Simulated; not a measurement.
# 3-layer 1T-PbCl2 (AA) in a perpendicular field, part 2 of 2

What dipole does a perpendicular field induce in the 3-layer 1T-PbCl2 (AA), and does the gap follow? A positive field points along +c.

Plane-wave DFT, PBE-D3(BJ), built-in PAW.

So far, gap on the k-mesh (eV): step 2 (relaxation) 2.85; step 5 (single point, field -0.1 V/Å) 2.66; step 6 (single point, field 0.2 V/Å) 2.34; step 7 (single point, field -0.2 V/Å) 2.34; step 8 (single point, field 0.35 V/Å) 1.82.

## Step 9: Response, atoms held (continued)

Local field over the applied field, running mean. From the potentials at -0.1 and 0.1 V/Å; running mean over 2.5 Å. Table of local field over applied field by z:

z (Å), local field over applied field and a bar from the least value:
```
      4.5      1.000 ##############################
      5.0      0.999 ##############################
      5.5      0.996 ##############################
      6.0      0.986 ##############################
      6.5      0.959 #############################
      7.0      0.891 ##########################
      7.5      0.775 ######################
      8.0      0.628 #################
      8.5      0.470 ###########
      9.0      0.328 ######
      9.5      0.227 ##
     10.0      0.174 #
     10.5      0.158 
     11.0      0.177 #
     11.5      0.229 ###
     12.0      0.315 ######
     12.5      0.413 #########
     13.0      0.478 ###########
     13.5      0.489 ############
     14.0      0.449 ##########
     14.5      0.360 #######
     15.0      0.263 ####
     15.5      0.195 #
     16.0      0.162 
     16.5      0.165 
     17.0      0.202 ##
     17.5      0.275 ####
     18.0      0.373 ########
     18.5      0.457 ###########
     19.0      0.491 ############
     19.5      0.472 ###########
     20.0      0.401 #########
     20.5      0.302 #####
     21.0      0.220 ##
     21.5      0.172 #
     22.0      0.158 
     22.5      0.179 #
     23.0      0.238 ###
     23.5      0.344 #######
     24.0      0.491 ############
     24.5      0.649 #################
     25.0      0.792 #######################
     25.5      0.903 ###########################
     26.0      0.964 #############################
     26.5      0.988 ##############################
     27.0      0.996 ##############################
     27.5      0.999 ##############################
     28.0      1.000 ##############################
```

The induced electron density oscillates, so the rows of the table below give means over windows of 1 Å about each position, cut where the curve ends. Its maxima inside the range that stand out by 2 % of the span (Å: e/Å³ per V/Å): 8.2: 0.00305, 10.8: 2.8e-4, 14.0: 0.00235, 16.6: 2.9e-4, 19.7: 0.00234, 22.3: 3.3e-4. Its minima: 10.1: -3.3e-4, 12.7: -0.00234, 15.9: -2.9e-4, 18.5: -0.00235, 21.6: -2.8e-4, 24.2: -0.00305.

Electrons, planar mean, per unit field. The induced electron density by z; means over each step:

```tsv
z (Å)	induced electron density (e/Å³ per V/Å)
5	5.5e-6
6	7.0e-5
7	6.6e-4
8	0.00253
9	0.00137
10	-2.4e-5
11	-2.1e-5
12	-0.00131
13	-0.00136
14	0.00187
15	9.3e-4
16	-5.8e-5
17	-3.2e-4
18	-0.00171
19	-3.1e-4
20	0.00187
21	4.9e-4
22	5.1e-5
23	-6.8e-4
24	-0.00241
25	-0.00145
26	-2.0e-4
27	-1.7e-5
28	-1.5e-6
```

The smaller of the gaps on the path and on the k-mesh, counted as 0 under 0.03 eV. Table of gap by applied field:

```tsv
applied field (V/Å)	gap (eV)
-0.200	2.34
-0.100	2.66
0.000	2.85
0.100	2.66
0.200	2.34
0.350	1.82
```

By hand: between -0.1 and 0.1 V/Å the dipole changes by 0.2138 e·Å, a slope of 1.069 e·Å²/V. A perfect conductor of thickness t has p = ε₀AEt, so t = 180.95 × 1.069 / 16.361 = 11.82 Å (e/ε₀ = 180.95 V·Å, A in Å²).

The induced dipole is that of a conductor 11.82 Å thick.

## Step 10: The same run with other settings

This step: plane-wave DFT, PBE-D3(BJ), built-in PAW.

An input spoilt on purpose, to show how the run answers: it repeats the earlier run at 0.1 V/Å with efield.amplitude from 0.1 to 0 and efield.dipole_correction from true to false, and scf.max_iter set to 100.

input.yaml

```yaml
crystal:
  lattice:
    - [4.3464674657, 0.0, 0.0]
    - [-2.1732337329, 3.7641512421, 0.0]
    - [0.0, 0.0, 32.434182078]
  atoms:
    - { symbol: Cl, position: [0.6666666667, 0.3333333333, 0.2774850304] }
    - { symbol: Pb, position: [0.0, 0.0, 0.3238936712] }
    - { symbol: Cl, position: [0.3333333333, 0.6666666667, 0.3699860984] }
    - { symbol: Cl, position: [0.6666666667, 0.3333333333, 0.4539576582] }
    - { symbol: Pb, position: [0.0, 0.0, 0.5] }
    - { symbol: Cl, position: [0.3333333333, 0.6666666667, 0.5460423418] }
    - { symbol: Cl, position: [0.6666666667, 0.3333333333, 0.6300139016] }
    - { symbol: Pb, position: [0.0, 0.0, 0.6761063288] }
    - { symbol: Cl, position: [0.3333333333, 0.6666666667, 0.7225149696] }
kpoints:
  mp_grid: { grid: [18, 18, 1] }
  band_path:
    path: [[0, 0, 0], [0.5, 0, 0], [0.33333333, 0.33333333, 0], [0, 0, 0]]
    npoints: 16
hamiltonian:
  xc: pbe
  dispersion: d3bj
scf:
  occupations: { method: fermi_dirac, width: 0.02585 }
  convergence: { dr2_threshold: 1.0e-10 }
  max_iter: 100
efield:
  axis: 3
  dipole_correction: false
  ramp_position: 0.9605
  ramp_width: 0.0789
  amplitude: 0
output:
  write_potential: true
  write_density: true
  volumetric_format: npy
```

Command:

```
$ dft run input.yaml --threads 4 --pin off --max-ram 6144MiB --backend cpu --events-out ev --progress --plain --runs-dir out
```

The job ended after 0.02 s (4 threads of Intel Xeon Platinum 8488C (Sapphire Rapids), shared host; peak memory 0.043 GiB).

The program refused the input before any cycle.

The program's message: “Error: invalid value for `efield.amplitude`: is zero with dipole_correction: false — the section would apply nothing; set a non-zero amplitude, enable dipole_correction, or remove the block”

The fault put into the input: a field block that applies nothing.

## Step 11: Varying the input

An input spoilt on purpose, to show how the run answers: it repeats the earlier run at 0.1 V/Å with basis.ecutwfc to 30 meV, and scf.max_iter set to 100.

input.yaml, as its differences from that of step 10:

```diff
@@ -29,6 +29,6 @@
   axis: 3
-  dipole_correction: false
+  dipole_correction: true
   ramp_position: 0.9605
   ramp_width: 0.0789
-  amplitude: 0
+  amplitude: 0.1
 output:
@@ -37 +37,3 @@
   volumetric_format: npy
+basis:
+  ecutwfc: "30 meV"
```

Run time: 0.05 s. Hardware: 4 threads; peak memory 0.099 GiB.

The input was rejected at the start.

The program's message: “Error: inconsistent input (basis.ecutwfc, kpoints): the smallest per-k basis holds n_pw = 0 plane waves (k-point 1, counted from 0 among those solved) but the deck needs at least 43 band(s) per channe …”

The fault put into the input: a cutoff in the wrong unit.

## Step 12: What came out

```
gap without field                          : 2.85 eV
ionisation energy, upper face              : 7.19 eV
electron affinity, upper face              : 4.34 eV
equivalent conductor thickness, atoms held : 11.8 Å
```

What this shows: The induced dipole equals that of a perfect conductor 11.82 Å thick, while the outer atoms lie 14.43 Å apart; an out-of-plane ε follows only once a thickness t is chosen, by 1 − 1/ε = 11.82 Å / t. The gap goes from 2.85 eV to 1.82 eV at 0.35 V/Å. In a field the lowest empty level of a wide-gap layer can be a state in the vacuum, whose place depends on the cell. With the field reversed the gap is 2.34 eV at -0.2 V/Å. Semilocal functionals give gaps that are too small, and excitons are not included. Spin-orbit coupling is left out, which matters for the bands of elements this heavy.

[Logs are printed without paths, hosts, clocks, repeated set-up lines and the standing remarks that a program may print on its own settings, such as how far it seeks lower states.]

[Hosts, paths, dates, database ids (printed as entryN), source tags and the programs' standing remarks are cut or masked in the printed files.]

[Maps of the electrostatic potential energy from the program leave out the sawtooth potential of an applied field or a dipole correction, so their vacuum need not be flat; planar profiles and work functions include it.]
